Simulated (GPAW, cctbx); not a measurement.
# Bonding in (ZnTe)1(CdSe)1 as X-rays see it

Aim: compute the bonding part of the density of (ZnTe)1(CdSe)1, find which reflections carry it, and see how it biases an ordinary refinement.

The cell is a (ZnTe)1(CdSe)1 superlattice along [001] of the zinc-blende type, started at the mean lattice constant and relaxed freely, with no substrate. All numbers below are calculated.

## 1. Relax the structure

The density hangs on the geometry, so cell and atoms are relaxed first, with the symmetry held. The cutoff is set higher than for the density because stress converges slowly with plane waves.

Settings: GPAW 26.7.0, PBE, 570 eV, 5×5×4 k-points (along the axes of the calculation cell), Fermi–Dirac width 0.1 eV, BFGS to 0.03 eV/Å.

```text
cell
1.0
     4.384062043    0.000000000    0.000000000
     0.000000000    4.384062043    0.000000000
     0.000000000    0.000000000    6.200000000
Zn Te Cd Se
1 1 1 1
Direct
0.000000000 0.000000000 0.000000000
0.500000000 0.000000000 0.250000000
0.500000000 0.500000000 0.500000000
0.000000000 0.500000000 0.750000000
```

```console
$ OMP_NUM_THREADS=1 mpirun -n 4 gpaw python run.py > gpaw.log
```

```text
BFGS:    0      -10.773079        1.215581
BFGS:    1      -10.819030        1.031651
BFGS:    2      -10.970290        0.261308
BFGS:    3      -10.974837        0.250852
...
BFGS:   11      -10.985415        0.030523
BFGS:   12      -10.985461        0.031439
BFGS:   13      -10.985508        0.027562
cell  4.3767 4.3452 6.1731  90.00 90.00 90.00
volume 117.396 A^3, largest force 0.009 eV/A, largest stress 0.15 GPa
```

After 13 steps the volume has changed by -1.5 % and the energy by -0.212 eV; the largest stress left is 0.15 GPa. It took 2.5 min on 4 cores of Arm Neoverse V1 (shared host), peak memory 1.2 GiB.

Relaxed structure: Pmm2 (no. 25), a = 4.3452 Å, b = 4.3767 Å, c = 6.1731 Å, α = 90.00°, β = 90.00°, γ = 90.00°.

| atom | mult. | x | y | z |
| --- | --- | --- | --- | --- |
| Te1 | 1 | 0 | 1/2 | 0.7723 |
| Cd1 | 1 | 1/2 | 1/2 | 0.4819 |
| Se1 | 1 | 1/2 | 0 | 0.2300 |
| Zn1 | 1 | 0 | 0 | 0.0159 |

## 2. Density and charge transfer

X-rays see the whole electron density, so the PAW density is rebuilt with its core regions. Subtracting spherical free atoms from the same code cancels the cores and leaves the deformation density Δρ, the part due to bonding.

Settings: PBE, 450 eV, 6×6×4 k-points (along the axes of the calculation cell), Fermi–Dirac width 0.1 eV; primitive cell of 4 atoms.

```console
$ OMP_NUM_THREADS=1 mpirun -n 4 gpaw python run.py > gpaw.log
```

```text
|iter:   1|       0s |  -11.436179 | +0.03 |       |
|iter:   2|       1s |  -11.330090 | -1.87 | -1.23 |
|iter:   3|       3s |  -10.940894 | -1.39 | -1.28 |
...
|iter:   8|      10s |  -10.938520c| -5.94 | -3.62 |
|iter:   9|      11s |  -10.938520c| -7.00 | -4.41c|
|iter:  10|      12s |  -10.938521c| -7.51c| -4.91c|
```

```text
grid (48, 48, 64)  electrons 164.000  moved by bonding 0.808 e
deformation density beyond 0.5 A of the nuclei: max 0.096, min -0.071 e/A^3
atom        x       y       z   Voronoi charge  moment
Te1    0.0000  0.5000  0.7723     -0.189       0.00
Cd2    0.5000  0.5000  0.4819      0.266       0.00
Se3    0.5000  0.0000  0.2300     -0.278       0.00
Zn4    0.0000  0.0000  0.0159      0.201       0.00
mean inner potential of superposed free atoms 13.440 V
total magnetic moment 0.000 muB
```

Deformation density in a plane through the shortest contact of the Se atom at the origin, in 0.01 e/Å³ (clipped at ±99); x from -1.6 to 4.1 Å, y from 2.4 down to -2.4 Å:

```text
  0   .   .  -4  -3  -1  -1   0   0   0   0   0   0   0   0   0
 -3   .   .  -5  -2  -1  -1   0   0  -1  -1   0   0   0   0   0
 -6  -6  -6  -1   1   1   0   0  -1  -1  -1  -1   0   0   0   0
 -3  -1   4   7   6   3   1   0   0  -2  -2  -2  -1   0   0   0
  0   2   7   9   5   2   2   3   1  -3  -5  -5  -4  -2  -1  -1
  0   1   2   0   .  -1   4   7   3  -5  -2   .  -4  -4  -2  -1
  0   0  -2  -2   .   .   4  10   4  -7   .   .  -3  -5  -2  -1
  0   0   0  -1   .  -2   2   6   3  -6  -3   .  -6  -4  -1   0
  0   1   2   2   0  -2   0   2   0  -3  -6  -5  -2   3   3   1
  0   1   2   2   1   0   0   0   0  -2  -1   2   7   9   5   2
  0   0   0   1   0   0   0   0   0  -1   1   3   6   5   1   1
  0   0   0   0   0   0   0   0   0   0   0   0  -1   .   .  -1
  0   0   0   0   0   0   0   0   0   0   0  -1  -3   .   .  -2
```

Atoms in or within 0.15 Å of the plane: Se (3.7, -2.3), Se (0.0, 0.0), Zn (2.5, 0.0), Zn (-1.2, 2.3) Å. Dots mark points within about 0.45 Å of a nucleus; large values next to them are atomic features.

Se gains most (-0.28 e) and Cd loses most (+0.27 e); Se is the most electronegative element, but the order of the others doesn't follow electronegativity. Such charges fall far short of formal ones, since overlapping free atoms already put density on their neighbours. Along the shortest contact from the Se atom at the map's origin, Se–Zn at 2.54 Å, Δρ is +0.08 e/Å³ at the midpoint and highest, +0.10, 1.08 Å from Se (points within 0.5 Å of a nucleus left out): a modest build-up. At the midpoints of other shortest contacts it is +0.08 (Te–Zn, 2.65 Å), +0.06 (Cd–Se, 2.68 Å) and +0.07 (Te–Cd, 2.82 Å) e/Å³. Point values carry grid noise of about 0.01 e/Å³. The run needed 10 iterations, 19 s.

## 3. From the density to structure factors

The Fourier components of Δρ, added to those of the free atoms, give the static X-ray structure factors; the Mott–Bethe relation turns them into the Fourier components V of the potential that fast electrons feel.

```text
static structure factors of the conventional cell: F in electrons, V (Mott-Bethe) in volts
   h  k  l      d  |F| table  |F| free   |F| DFT   change   |V| free  |V| DFT  change %
   0  0  1  6.1731    10.743    10.768    10.760   -0.008     0.760    0.752     -1.0
   0  1  0  4.3767    32.999    33.042    32.991   -0.051     2.212    2.250      1.7
   1  0  0  4.3452     0.158     0.149     0.206    0.057     0.110    0.152     38.3
   0  1  1  3.5704    97.844    97.879    98.010    0.131     6.725    6.654     -1.1
   1  0  1  3.5532   104.552   104.592   104.710    0.118     7.142    7.079     -0.9
   0  0  2  3.0865    10.434    10.475    10.607    0.132     0.911    0.832     -8.7
   1  1  0  3.0836     5.792     5.871     6.181    0.310     0.790    0.675    -14.6
   1  1  1  2.7586    32.774    32.792    32.753   -0.039     1.946    1.958      0.6
   0  1  2  2.5224    31.884    31.873    31.787   -0.086     1.919    1.940      1.1
   1  0  2  2.5163    28.448    28.491    28.434   -0.057     1.591    1.604      0.8
   0  2  0  2.1883   126.231   126.095   125.928   -0.167     7.087    7.118      0.4
   1  1  2  2.1815   122.315   122.179   122.029   -0.150     6.856    6.884      0.4
   2  0  0  2.1726   125.916   125.776   125.617   -0.159     7.044    7.074      0.4
   0  2  1  2.0626     8.774     8.842     8.922    0.080     0.402    0.389     -3.2
```

The largest X-ray change is +0.31 e on 110, 5.3 % of |F|. For electrons V goes as (Z − F)/g², and among components above 0.1 V the largest relative change is this: |V| of 100 moves by +38.3 % (0.11 to 0.15 V) against +38.3 % in |F|. The last three rows still change by up to 0.16 e; the table stops while the angles are still low. The tabulated Hartree–Fock atoms differ from the free DFT atoms by up to 0.14 e, so the choice of reference atom matters too.

## 4. How cheap can the run be?

Cheaper settings are set against the first, tightest run to find what the result needs. Some rows differ from it in more than one setting, so each label gives them all, and single effects show between rows that share the rest.

| run | ΔF 110 (e) | ΔF 020 (e) | ΔF 112 (e) | q(Se) (e) | moved (e) | time |
| --- | --- | --- | --- | --- | --- | --- |
| 450 eV 6×6×4 | +0.310 | -0.167 | -0.150 | -0.278 | 0.808 | 19 s |
| 250 eV 6×5×4 | +0.318 | -0.181 | -0.160 | -0.277 | 0.843 | 7.8 s |
| 350 eV 6×5×4 | +0.313 | -0.174 | -0.154 | -0.276 | 0.814 | 10 s |

Within 0.01 e of the base on all three: 350 eV 6×5×4. The largest error, 0.014 e, comes with 250 eV 6×5×4. Times are from shared hosts.

## 5. Refining ordinary atoms against data with bonding

Routine crystallography fits spherical atoms. To see the bias, intensities are simulated from tabulated atoms plus the DFT change ΔF, so that bonding alone can misfit (3924 reflections of the full sphere, merged to the counts below, to 0.5 Å, 1.5 % proportional noise plus counting noise, assumed isotropic U as listed, Δρ smeared by the mean U) and refined with cctbx over different ranges.

```
                    range  data      R1  GooF  U Te1 (true 0.0062)  U Cd1 (true 0.0064)  U Se1 (true 0.0073)  U Zn1 (true 0.0077)  largest shift (Å)  Δρ max, min (e/Å³)
                 all data  1156  0.0065  0.94               0.0062               0.0064               0.0073               0.0077             0.0001         0.41, -0.35
 low resolution, d > 0.84   273  0.0055  0.97               0.0062               0.0063               0.0073               0.0077             0.0010         0.18, -0.18
     high order, d < 0.75   790  0.0073  0.94               0.0062               0.0064               0.0073               0.0077             0.0002         0.22, -0.26
occupancies free, d > 0.7   454  0.0056  0.96               0.0062               0.0064               0.0073               0.0077             0.0006         0.23, -0.22
```

With all data GooF is 0.94, so at this noise the bonding hardly shows; the top residual peak lies 2.42 Å from Se and 2.43 Å from Zn. No U is off by more than 3 s.u. at low resolution. With Te1 held at 1 and the scale free, the other occupancies refine to Cd1 1.000(0.003), Se1 1.000(0.004) and Zn1 0.999(0.002), within three s.u. of full.

## 6. Answer

Bonding moves 0.81 e in the primitive cell of (ZnTe)1(CdSe)1 and changes the structure factors of the conventional cell in the table above by at most 0.31 e (110, 5.3 %). The shortest bond, Se–Zn, has Δρ = +0.08 e/Å³ at its midpoint. Within 0.01 e of the base on all three: 350 eV 6×5×4. The largest error, 0.014 e, comes with 250 eV 6×5×4. With all data GooF is 0.94, so at this noise the bonding hardly shows. Limits: static density, frozen cores, no spin–orbit coupling.

[Outputs are excerpts: Python notices, other lines and further rows are left out; steps that failed or that the build refused (PBEsol, TPSS) are not shown.]

[Logs are printed without paths, hosts, clocks, repeated set-up lines and the standing remarks that a program may print on its own settings, such as how far it seeks lower states.]
